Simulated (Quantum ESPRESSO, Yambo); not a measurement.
Related calculations, starting from InSe (GaSe-type monolayer).

The cell holds 4 atoms: 2 In and 2 Se. Its edges and angles: a = 4.088 Å, b = 4.088 Å, c = 19.000 Å, α = 90.0°, β = 90.0°, γ = 120.0°. Vacuum lies along c.

```xyz
4
Lattice="4.0881 0.0000 0.0000 -2.0441 3.5404 0.0000 0.0000 0.0000 19.0000" Properties=species:S:1:pos:R:3
In    0.0000    2.3603   10.9127
In    0.0000    2.3603    8.0873
Se    2.0441    1.1801   12.1859
Se    2.0441    1.1801    6.8141
```

The structure was relaxed with PBE. The runs that relaxed it are not among those shown.

Gaps on the mesh. One mesh (6×6×1), Godby-Needs plasmon pole, 123 bands in every cell; biaxial strain per length. Bindings count from the shifted direct gap of the exciton run. Program: Yambo 5.3.0.

```
 run  strain (%)  PBE gap (eV)  G0W0 gap (eV)
-2 %          -2         1.731          3.106
+0 %           0         1.392          2.729
+2 %           2         1.067          2.348
```

Q: Fit the last column against the strain by a straight line and predict the withheld run, -1 % (strain = -1). How good is the prediction?

Least squares: the means are x = 0 and y = 2.728 eV; Σ(x − x̄)(y − ȳ) = -1.516 and Σ(x − x̄)² = 8, so the slope is -0.1895.

G0W0: 2.728 −0.1895 x eV, with an r.m.s. residual of 0.001 eV. It predicts 2.917 eV; the run gave 2.920 eV, a miss of +0.003 eV, 0 % of the range of the series. The prediction is good.

At zero strain the slopes are −166 (PBE) and −189 (G0W0) meV per %.

Limits: not at the basis limit; no spin-orbit coupling.

Measured cost of this study's runs, whether or not they are used above (PBE, InSe, 4 atoms, cutoff 104 Ry), on shared hosts:

| program | run | k-mesh | bands | hardware | runs | wall time |
| --- | --- | --- | --- | --- | --- | --- |
| Quantum ESPRESSO's pw.x | SCF | 9×9×1 | – | 4 MPI ranks of Arm Neoverse V1 | 4 | 1.9 to 2.4 min each |
| Quantum ESPRESSO's pw.x | states at fixed density | 6×6×1 | 123 | 4 MPI ranks of Arm Neoverse V1 | 4 | 82 to 95 s each |

Each time is that of one step. Some steps read the files of earlier runs, which need not all be listed here.

[Paths, hosts, dates, memory and timing lines, banners, echoed tables and standing remarks are left out of the program output.]

[Logs are printed without paths, hosts, clocks, repeated set-up lines and the standing remarks that a program may print on its own settings, such as how far it seeks lower states.]

[Runs of the session that timed out or met a known fault of the program may be left out.]

[Hosts, paths, dates, database ids (printed as entryN), source tags and the programs' standing remarks are cut or masked in the printed files.]

[This study's Quantum ESPRESSO runs used version 7.5.]
